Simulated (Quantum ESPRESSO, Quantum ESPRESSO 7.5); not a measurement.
**W(100), 5 layers: test of the smearing**

Wanted: the cheapest sound input for W(100), 5 layers, from a series that sets result against time.

Program: Quantum ESPRESSO 7.5. Level of theory: plane-wave DFT, PBE, GBRV ultrasoft pseudopotentials. Results are calculated unless marked as measured.

## 1. The starting structure

The cell holds 5 atoms: 5 W. Its edges and angles: a = 3.160 Å, b = 3.160 Å, c = 22.320 Å, α = 90.0°, β = 90.0°, γ = 90.0°. It derives from W. Vacuum lies along c.

## 2. SCF with pw.x: mv smearing, 0.01 Ry

The first run is the reference of the series.

Contents of c0.in:

```
&control
  prefix = 'c0'
  outdir = './out'
  pseudo_dir = './pseudo'
  calculation = 'scf'
  tprnfor = .true.
/
&system
  ibrav = 0
  nat = 5
  ntyp = 1
  ecutwfc = 40
  ecutrho = 200
  occupations = 'smearing'
  smearing = 'mv'
  degauss = 0.01
  assume_isolated = 'esm'
  esm_bc = 'bc1'
/
&electrons
  conv_thr = 1e-07
  mixing_beta = 0.4
  electron_maxstep = 120
  mixing_mode = 'local-TF'
/
ATOMIC_SPECIES
  W   183.8400  w_pbe_v1.2.uspp.F.UPF
CELL_PARAMETERS angstrom
  3.16000000000000 0.00000000000000 0.00000000000000
  0.00000000000000 3.16000000000000 0.00000000000000
  0.00000000000000 0.00000000000000 22.32000000000000
ATOMIC_POSITIONS crystal
  W   0.000000000000 0.000000000000 -0.141577060932
  W   0.500000000000 0.500000000000 -0.070788530466
  W   0.000000000000 0.000000000000 0.000000000000
  W   0.500000000000 0.500000000000 0.070788530466
  W   0.000000000000 0.000000000000 0.141577060932
K_POINTS automatic
  12 12 1 0 0 0
```

Run with:

```console
OMP_NUM_THREADS=1 mpirun -n 4 pw.x -nk 4 -in c0.in > c0.out
```

The log of the run:

```text
Program PWSCF v.7.5 starts
[citation notice left out]

     Parallel version (MPI & OpenMP), running on       4 processor cores
     Number of MPI processes:                 4
     Threads/MPI process:                     1

     MPI processes distributed on     1 nodes
[...]
Current dimensions of program PWSCF are:
     Max number of different atomic species (ntypx) = 10
     Max number of k-points (npk) =  40000
     Max angular momentum in pseudopotentials (lmaxx) =  4
     Message from routine setup:
     using ibrav=0 with symmetry is DISCOURAGED, use correct ibrav instead

     K-points division:     npool     =       4
     Subspace diagonalization in iterative solution of the eigenvalue problem:
     a serial algorithm will be used

     G-vector sticks info
     --------------------
     sticks:   dense  smooth     PW     G-vecs:    dense   smooth      PW
     Sum         569     441    145                71885    51073    8983

     Using Slab Decomposition

     bravais-lattice index     =            0
     lattice parameter (alat)  =       5.9715  a.u.
     unit-cell volume          =    1504.0593 (a.u.)^3
     number of atoms/cell      =            5
     number of atomic types    =            1
     number of electrons       =        70.00
     number of Kohn-Sham states=           42
     kinetic-energy cutoff     =      40.0000  Ry
     charge density cutoff     =     200.0000  Ry
     scf convergence threshold =      1.0E-07
     mixing beta               =       0.4000
     number of iterations used =            8  local-TF  mixing
     Exchange-correlation= SLA  PW   PBE  PBE
                           (   1   4   3   4   0   0   0)

     Effective Screening Medium Method
     =================================
     Boundary Conditions: Vacuum-Slab-Vacuum
     total charge in unit cell        =   0.0000
     grid points for fit at edges     =        4

     celldm(1)=   5.971535  celldm(2)=   0.000000  celldm(3)=   0.000000
     celldm(4)=   0.000000  celldm(5)=   0.000000  celldm(6)=   0.000000

     crystal axes: (cart. coord. in units of alat)
               a(1) = (   1.000000   0.000000   0.000000 )
               a(2) = (   0.000000   1.000000   0.000000 )
               a(3) = (   0.000000   0.000000   7.063291 )

     reciprocal axes: (cart. coord. in units 2 pi/alat)
               b(1) = (  1.000000  0.000000  0.000000 )
               b(2) = (  0.000000  1.000000  0.000000 )
               b(3) = (  0.000000  0.000000  0.141577 )

     PseudoPot. # 1 for W  read from file:
     ./pseudo/w_pbe_v1.2.uspp.F.UPF
     Pseudo is Ultrasoft + core correction, Zval = 14.0
     Generated by new atomic code, or converted to UPF format
     Using radial grid of  923 points,  8 beta functions with:
                l(1) =   0
                l(2) =   0
                l(3) =   0
                l(4) =   1
                l(5) =   1
                l(6) =   2
                l(7) =   2
                l(8) =   3
     Q(r) pseudized with  6 coefficients,  rinner =    1.350   1.350   1.350
                                                       1.350   1.350   1.350
                                                       1.350

     atomic species   valence    mass     pseudopotential
     W                14.00   183.84000     W ( 1.00)

     16 Sym. Ops., with inversion, found

   Cartesian axes

     site n.     atom                  positions (alat units)
         1        W      tau(   1) = (   0.0000000   0.0000000  -1.0000000  )
         2        W      tau(   2) = (   0.5000000   0.5000000  -0.5000000  )
         3        W      tau(   3) = (   0.0000000   0.0000000   0.0000000  )
         4        W      tau(   4) = (   0.5000000   0.5000000   0.5000000  )
         5        W      tau(   5) = (   0.0000000   0.0000000   1.0000000  )

     number of k points=    28  Marzari-Vanderbilt smearing, width (Ry)=  0.0100
                       cart. coord. in units 2pi/alat
        k(    1) = (   0.0000000   0.0000000   0.0000000), wk =   0.0138889
        k(    2) = (   0.0000000   0.0833333   0.0000000), wk =   0.0555556
        k(    3) = (   0.0000000   0.1666667   0.0000000), wk =   0.0555556
        k(    4) = (   0.0000000   0.2500000   0.0000000), wk =   0.0555556
        k(    5) = (   0.0000000   0.3333333   0.0000000), wk =   0.0555556
        k(    6) = (   0.0000000   0.4166667   0.0000000), wk =   0.0555556
        k(    7) = (   0.0000000  -0.5000000   0.0000000), wk =   0.0277778
        k(    8) = (   0.0833333   0.0833333   0.0000000), wk =   0.0555556
        k(    9) = (   0.0833333   0.1666667   0.0000000), wk =   0.1111111
        k(   10) = (   0.0833333   0.2500000   0.0000000), wk =   0.1111111
[...]
k(   28) = (  -0.5000000  -0.5000000   0.0000000), wk =   0.0138889

     Dense  grid:    71885 G-vectors     FFT dimensions: (  27,  27, 192)

     Smooth grid:    51073 G-vectors     FFT dimensions: (  25,  25, 180)

     Estimated max dynamical RAM per process >     195.56 MB

     Estimated total dynamical RAM >     729.59 MB

     Initial potential from superposition of free atoms

     starting charge      69.4983, renormalised to      70.0000

     negative rho (up, down):  3.159E-01 0.000E+00
     Starting wfcs are   65 randomized atomic wfcs

     total cpu time spent up to now is        1.9 secs

     per-process dynamical memory:    80.8 Mb

     Self-consistent Calculation

     iteration #  1     ecut=    40.00 Ry     beta= 0.40
     Davidson diagonalization with overlap
     ethr =  1.00E-02,  avg # of iterations =  1.3

     negative rho (up, down):  3.161E-01 0.000E+00

     total cpu time spent up to now is        4.7 secs

     total energy              =    -795.24685163 Ry
     estimated scf accuracy    <       1.56852731 Ry

     iteration #  2     ecut=    40.00 Ry     beta= 0.40
[...]
negative rho (up, down):  3.245E-01 0.000E+00

[...]
total energy              =    -795.15887361 Ry
     estimated scf accuracy    <       0.80768934 Ry

     iteration #  3     ecut=    40.00 Ry     beta= 0.40
[...]
negative rho (up, down):  3.245E-01 0.000E+00

[...]
total energy              =    -795.21837277 Ry
     estimated scf accuracy    <       0.05824428 Ry

     iteration #  4     ecut=    40.00 Ry     beta= 0.40
[...]
c_bands:  1 eigenvalues not converged
[...]
negative rho (up, down):  3.245E-01 0.000E+00

[...]
negative rho (up, down):  3.281E-01 0.000E+00

[...]
total energy              =    -795.30164472 Ry
     estimated scf accuracy    <       0.00524209 Ry

     iteration # 10     ecut=    40.00 Ry     beta= 0.40
[...]
negative rho (up, down):  3.285E-01 0.000E+00

[...]
total energy              =    -795.30140766 Ry
     estimated scf accuracy    <       0.00114499 Ry

     iteration # 11     ecut=    40.00 Ry     beta= 0.40
[...]
negative rho (up, down):  3.276E-01 0.000E+00

[...]
total energy              =    -795.29971397 Ry
     estimated scf accuracy    <       0.00069932 Ry

     iteration # 12     ecut=    40.00 Ry     beta= 0.40
[...]
c_bands:  1 eigenvalues not converged
[...]
negative rho (up, down):  3.283E-01 0.000E+00

[...]
total energy              =    -795.29871114 Ry
     estimated scf accuracy    <       0.00293026 Ry

     iteration # 13     ecut=    40.00 Ry     beta= 0.40
[...]
negative rho (up, down):  3.280E-01 0.000E+00

[...]
total energy              =    -795.29818745 Ry
     estimated scf accuracy    <       0.00025717 Ry

     iteration # 14     ecut=    40.00 Ry     beta= 0.40
[...]
negative rho (up, down):  3.282E-01 0.000E+00

[...]
total energy              =    -795.29642061 Ry
     estimated scf accuracy    <       0.00035860 Ry

[...]
iteration # 18     ecut=    40.00 Ry     beta= 0.40
[...]
negative rho (up, down):  3.284E-01 0.000E+00

[...]
total energy              =    -795.29641721 Ry
     estimated scf accuracy    <       0.00000418 Ry

     iteration # 19     ecut=    40.00 Ry     beta= 0.40
[...]
negative rho (up, down):  3.284E-01 0.000E+00

[...]
total energy              =    -795.29638849 Ry
     estimated scf accuracy    <       0.00000287 Ry

     iteration # 20     ecut=    40.00 Ry     beta= 0.40
[...]
negative rho (up, down):  3.284E-01 0.000E+00

[...]
total energy              =    -795.29638439 Ry
     estimated scf accuracy    <       0.00000586 Ry

     iteration # 21     ecut=    40.00 Ry     beta= 0.40
[...]
negative rho (up, down):  3.283E-01 0.000E+00

[...]
total energy              =    -795.29635904 Ry
     estimated scf accuracy    <       0.00000228 Ry

     iteration # 22     ecut=    40.00 Ry     beta= 0.40
[...]
negative rho (up, down):  3.283E-01 0.000E+00

[...]
total energy              =    -795.29632627 Ry
     estimated scf accuracy    <       0.00000053 Ry

     iteration # 23     ecut=    40.00 Ry     beta= 0.40
[...]
negative rho (up, down):  3.283E-01 0.000E+00

[...]
total energy              =    -795.29632884 Ry
     estimated scf accuracy    <       0.00000016 Ry

     iteration # 24     ecut=    40.00 Ry     beta= 0.40
[...]
negative rho (up, down):  3.283E-01 0.000E+00

[...]
total energy              =    -795.29633785 Ry
     estimated scf accuracy    <       0.00000010 Ry

     iteration # 25     ecut=    40.00 Ry     beta= 0.40
[...]
negative rho (up, down):  3.283E-01 0.000E+00

[...]
End of self-consistent calculation

          k = 0.0000 0.0000 0.0000 (  6381 PWs)   bands (ev):

   -78.4044 -78.3216 -78.3124 -78.1253 -78.1051 -42.8408 -42.7793 -42.7793
   -42.7590 -42.6923 -42.5249 -42.5249 -42.3630 -42.3630 -42.2740 -42.0747
   -42.0747 -42.0062 -41.9575 -41.9575 -13.1099 -11.2148  -9.6243  -9.5417
    -9.0566  -8.3806  -8.3428  -6.6377  -5.3786  -5.3786  -5.0278  -4.9693
    -4.9693  -4.6240  -4.5566  -4.4956  -4.1329  -4.1329  -3.8842  -2.7112
    -2.5012  -2.5011

          k = 0.0000 0.0833 0.0000 (  6402 PWs)   bands (ev):

   -78.4017 -78.3199 -78.3115 -78.1259 -78.1071 -42.8524 -42.8486 -42.7656
   -42.7266 -42.6969 -42.5158 -42.4904 -42.4545 -42.3616 -42.2009 -42.1199
   -42.0815 -41.9753 -41.9752 -41.9697 -12.9530 -11.1012  -9.5346  -9.4350
    -8.9862  -8.3888  -8.1837  -6.6721  -5.5536  -5.5228  -5.5053  -4.8837
    -4.8808  -4.6564  -4.5479  -4.4445  -4.3751  -3.6850  -3.4099  -3.1363
    -2.8423  -2.4794

          k = 0.0000 0.1667 0.0000 (  6392 PWs)   bands (ev):

   -78.3942 -78.3151 -78.3088 -78.1275 -78.1125 -42.9258 -42.9128 -42.7463
   -42.7259 -42.6434 -42.5765 -42.4898 -42.4552 -42.3566 -42.1708 -42.1345
   -42.1003 -42.0108 -42.0055 -41.9474 -12.5013 -10.8004  -9.3955  -9.0866
    -8.8109  -8.4675  -7.6775  -6.5454  -6.0254  -5.9633  -5.7941  -5.0777
    -4.9812  -4.7899  -4.7671  -4.1193  -3.9694  -3.4217  -3.1268  -3.1005
    -3.0403  -2.5255

          k = 0.0000 0.2500 0.0000 (  6398 PWs)   bands (ev):

   -78.3837 -78.3083 -78.3047 -78.1299 -78.1207 -43.0031 -42.9961 -42.7342
   -42.7115 -42.6643 -42.5891 -42.4728 -42.4495 -42.3495 -42.1711 -42.1521
   -42.1309 -42.0628 -41.9982 -41.9439 -11.8140 -10.4365  -9.3569  -8.7467
    -8.5620  -8.4076  -6.9366  -6.4918  -6.4817  -5.9828  -5.8198  -5.2918
    -5.1948  -5.0871  -4.9570  -3.6757  -3.5460  -3.5403  -3.1195  -3.0906
    -2.9868  -2.8919

          k = 0.0000 0.3333 0.0000 (  6366 PWs)   bands (ev):

   -78.3729 -78.3012 -78.2998 -78.1325 -78.1298 -43.0833 -43.0522 -42.8048
   -42.7259 -42.5890 -42.5782 -42.5097 -42.3981 -42.3398 -42.2018 -42.1720
   -42.1358 -42.1345 -41.9632 -41.9618 -11.0038 -10.1828  -9.4546  -8.5784
    -8.4644  -7.8852  -6.9053  -6.8590  -6.1933  -5.5960  -5.5810  -5.5437
    -5.1791  -5.0691  -4.9790  -3.8110  -3.7788  -3.6134  -3.0322  -3.0186
    -2.7354  -2.7321

          k = 0.0000 0.4167 0.0000 (  6368 PWs)   bands (ev):

   -78.3649 -78.2958 -78.2955 -78.1373 -78.1347 -43.1371 -43.0892 -42.8641
   -42.7349 -42.5878 -42.5252 -42.5150 -42.3408 -42.3246 -42.2306 -42.2223
   -42.2161 -42.0904 -41.9941 -41.9408 -10.2967 -10.1007  -9.4938  -8.5113
    -8.3972  -7.3291  -7.1746  -7.0945  -6.0028  -5.8207  -5.7234  -5.3756
    -5.2546  -4.7732  -4.4230  -4.0833  -3.6434  -3.5219  -2.8636  -2.8538
    -2.6668  -2.3298

[...]
the Fermi energy is    -4.2682 ev

!    total energy              =    -795.29634665 Ry
     estimated scf accuracy    <       0.00000010 Ry
     smearing contrib. (-TS)   =      -0.00045292 Ry
     internal energy E=F+TS    =    -795.29589374 Ry

     The total energy is F=E-TS. E is the sum of the following terms:
     one-electron contribution =    8472.85640074 Ry
     hartree contribution      =   -4262.79069196 Ry
     xc contribution           =    -205.74936895 Ry
     ewald contribution        =   -4799.61223356 Ry

     convergence has been achieved in  25 iterations

     negative rho (up, down):  3.283E-01 0.000E+00

     Forces acting on atoms (cartesian axes, Ry/au):

     atom    1 type  1   force =     0.00000000    0.00000000    0.04965519
     atom    2 type  1   force =     0.00000000    0.00000000   -0.06160261
     atom    3 type  1   force =     0.00000000    0.00000000    0.00000000
     atom    4 type  1   force =     0.00000000    0.00000000    0.06160261
     atom    5 type  1   force =     0.00000000    0.00000000   -0.04965519

     Total force =     0.111897     Total SCF correction =     0.001143

[...]
=------------------------------------------------------------------------------=
   JOB DONE.
=------------------------------------------------------------------------------=
[...]
```

Run time: 1.7 min. Hardware: 4 MPI ranks of Arm Neoverse V2, shared host; peak memory 0.84 GiB; 6.8 min of CPU time.

This step gave:

| Item | Value |
| --- | --- |
| free energy | -10820.5580 eV |
| Fermi energy | -4.268 eV |
| vacuum line at the lower end of the cell, over the Fermi level | 4.268 eV |
| vacuum line at the upper end of the cell, over the Fermi level | 4.268 eV |

The potential energy, planar mean oscillates, so the rows of the table below give means over windows of 1.51 Å about each position, cut where the curve ends. Its maxima inside the range that stand out by 2 % of the span (Å: eV): -2.3: -8.02, -0.8: -8.54, 0.8: -8.54, 2.3: -8.02. Its minima: -3.1: -10.2, -1.5: -10.7, 0.0: -10.8, 1.5: -10.7, 3.1: -10.2.

Electrostatic potential energy of an electron; zero at the Fermi level. Table of potential energy, planar mean by z; means over each step:

z (Å), potential energy, planar mean (eV) and a bar from the least value:
```
   -10.40        4.3 ##############################
    -8.89        4.3 ##############################
    -7.38        4.3 ##############################
    -5.88        4.1 ##############################
    -4.37        0.0 #####################
    -2.86       -9.0 ##
    -1.35       -9.6 
     0.16       -9.7 
     1.67       -9.5 
     3.18       -8.3 ###
     4.69        2.0 #########################
     6.21        4.2 ##############################
     7.71        4.3 ##############################
     9.22        4.3 ##############################
    10.73        4.3 ##############################
```

The program's own clock; routines nest. Time by routine:

| routine | wall time (s) | calls |
| --- | --- | --- |
| PWSCF | 102 | 1 |
| electrons | 99.44 | 1 |
| c_bands | 79.12 | 25 |
| cegterg | 69.51 | 175 |
| h_psi | 42.71 | 1421 |
| fftw | 29.89 | 51890 |
| vloc_psi | 28.85 | 1421 |
| sum_band | 10.85 | 25 |
| calbec | 9.08 | 1624 |
| add_vuspsi | 6.92 | 1421 |
| s_psi | 6.82 | 1421 |
| h_psi:calbec | 6.74 | 1421 |
| mix_rho | 4.97 | 25 |
| newd | 3.32 | 26 |

The vacuum levels are read from the outermost 0.7 Å of the cell on either side.

The run needed 25 iterations to bring the estimated error under 1e-07 Ry; the largest force on any atom, held or free, is 1.58 eV/Å, so this geometry is far from relaxed and its levels are not those of the real material.

Inside the slab this potential holds the local part of the pseudopotentials, which can be repulsive at the nuclei; only its value in the vacuum has a meaning of its own.

## 3. SCF with pw.x: mv smearing, 0.02 Ry

c1.in, as its differences from the input of step 2:

```diff
@@ -1,3 +1,3 @@
 &control
-  prefix = 'c0'
+  prefix = 'c1'
   outdir = './out'
@@ -15,3 +15,3 @@
   smearing = 'mv'
-  degauss = 0.01
+  degauss = 0.02
   assume_isolated = 'esm'
```

Run with:

```console
OMP_NUM_THREADS=1 mpirun -n 4 pw.x -nk 4 -in c1.in > c1.out
```

The log of the run:

```text
[banner, memory and clock lines left out]
Program PWSCF v.7.5 starts
[...]
Message from routine setup:
[...]
number of electrons       =        70.00
     number of Kohn-Sham states=           42
     kinetic-energy cutoff     =      40.0000  Ry
     charge density cutoff     =     200.0000  Ry
[...]
number of k points=    28  Marzari-Vanderbilt smearing, width (Ry)=  0.0200
[...]
Dense  grid:    71885 G-vectors     FFT dimensions: (  27,  27, 192)
[...]
negative rho (up, down):  3.159E-01 0.000E+00
     Starting wfcs are   65 randomized atomic wfcs
[...]
negative rho (up, down):  3.162E-01 0.000E+00
[...]
estimated scf accuracy    <       1.58033912 Ry
[...]
negative rho (up, down):  3.243E-01 0.000E+00
[...]
estimated scf accuracy    <       0.79737955 Ry
[...]
negative rho (up, down):  3.249E-01 0.000E+00
[...]
estimated scf accuracy    <       0.06264117 Ry
[...]
negative rho (up, down):  3.248E-01 0.000E+00
[...]
estimated scf accuracy    <       0.07085384 Ry
[...]
negative rho (up, down):  3.278E-01 0.000E+00
[...]
estimated scf accuracy    <       0.04119869 Ry
[...]
negative rho (up, down):  3.276E-01 0.000E+00
[...]
estimated scf accuracy    <       0.02187358 Ry
[...]
negative rho (up, down):  3.281E-01 0.000E+00
[...]
estimated scf accuracy    <       0.01310568 Ry
[...]
negative rho (up, down):  3.282E-01 0.000E+00
[...]
estimated scf accuracy    <       0.00687789 Ry
[...]
negative rho (up, down):  3.267E-01 0.000E+00
[...]
estimated scf accuracy    <       0.00955760 Ry
[...]
negative rho (up, down):  3.276E-01 0.000E+00
[...]
estimated scf accuracy    <       0.00693070 Ry
[...]
negative rho (up, down):  3.292E-01 0.000E+00
[...]
estimated scf accuracy    <       0.00695002 Ry
[...]
negative rho (up, down):  3.275E-01 0.000E+00
[...]
estimated scf accuracy    <       0.00055493 Ry
[...]
negative rho (up, down):  3.276E-01 0.000E+00
[...]
estimated scf accuracy    <       0.00240631 Ry
[...]
negative rho (up, down):  3.279E-01 0.000E+00
[...]
estimated scf accuracy    <       0.00075565 Ry
[...]
negative rho (up, down):  3.282E-01 0.000E+00
[...]
estimated scf accuracy    <       0.00002791 Ry
[...]
negative rho (up, down):  3.283E-01 0.000E+00
[...]
estimated scf accuracy    <       0.00020964 Ry
[...]
negative rho (up, down):  3.283E-01 0.000E+00
[...]
estimated scf accuracy    <       0.00000825 Ry
[...]
negative rho (up, down):  3.283E-01 0.000E+00
[...]
estimated scf accuracy    <       0.00001260 Ry
[...]
negative rho (up, down):  3.283E-01 0.000E+00
[...]
estimated scf accuracy    <       0.00003958 Ry
[...]
negative rho (up, down):  3.283E-01 0.000E+00
[...]
estimated scf accuracy    <       0.00000012 Ry
[...]
negative rho (up, down):  3.283E-01 0.000E+00
[...]
estimated scf accuracy    <       0.00000237 Ry
[...]
negative rho (up, down):  3.283E-01 0.000E+00
[...]
the Fermi energy is    -4.2258 ev
!    total energy              =    -795.29685889 Ry
     estimated scf accuracy    <       0.00000004 Ry
     smearing contrib. (-TS)   =      -0.00041290 Ry
     internal energy E=F+TS    =    -795.29644599 Ry
[...]
one-electron contribution =    8472.58426035 Ry
     hartree contribution      =   -4262.51507155 Ry
     xc contribution           =    -205.75340123 Ry
     ewald contribution        =   -4799.61223356 Ry
     convergence has been achieved in  22 iterations
     negative rho (up, down):  3.283E-01 0.000E+00
[...]
Total force =     0.114778     Total SCF correction =     0.000473
[...]
```

The job ended after 100 s (4 MPI ranks; peak memory 0.89 GiB; 6.7 min of CPU time).

Numbers from this step:

* free energy: -10820.5650 eV
* Fermi energy: -4.226 eV
* vacuum line at the lower end of the cell, over the Fermi level: 4.226 eV
* vacuum line at the upper end of the cell, over the Fermi level: 4.226 eV

The program's own clock; routines nest. Time by routine:

| routine | wall time (s) | calls |
| --- | --- | --- |
| PWSCF | 99.4 | 1 |
| electrons | 96.78 | 1 |
| c_bands | 78.96 | 22 |
| cegterg | 69.76 | 154 |
| h_psi | 42.52 | 1422 |
| fftw | 29.26 | 49998 |
| vloc_psi | 28.77 | 1422 |
| sum_band | 9.64 | 22 |
| calbec | 8.83 | 1604 |
| add_vuspsi | 6.84 | 1422 |
| s_psi | 6.76 | 1422 |
| h_psi:calbec | 6.71 | 1422 |
| mix_rho | 4.21 | 22 |
| newd | 2.91 | 23 |

Counted from each run's own zero (the Fermi level), the vacuum level differs from the first run's by -42 meV.

(Part 1 of 3 ends here.)

[Logs are printed without paths, hosts, clocks, repeated set-up lines and the standing remarks that a program may print on its own settings, such as how far it seeks lower states.]

[Hosts, paths, dates, database ids (printed as entryN), source tags and the programs' standing remarks are cut or masked in the printed files.]

[Maps of the electrostatic potential energy from the unnamed code leave out the sawtooth potential of an applied field or a dipole correction, so their vacuum need not be flat; planar profiles and work functions include it.]
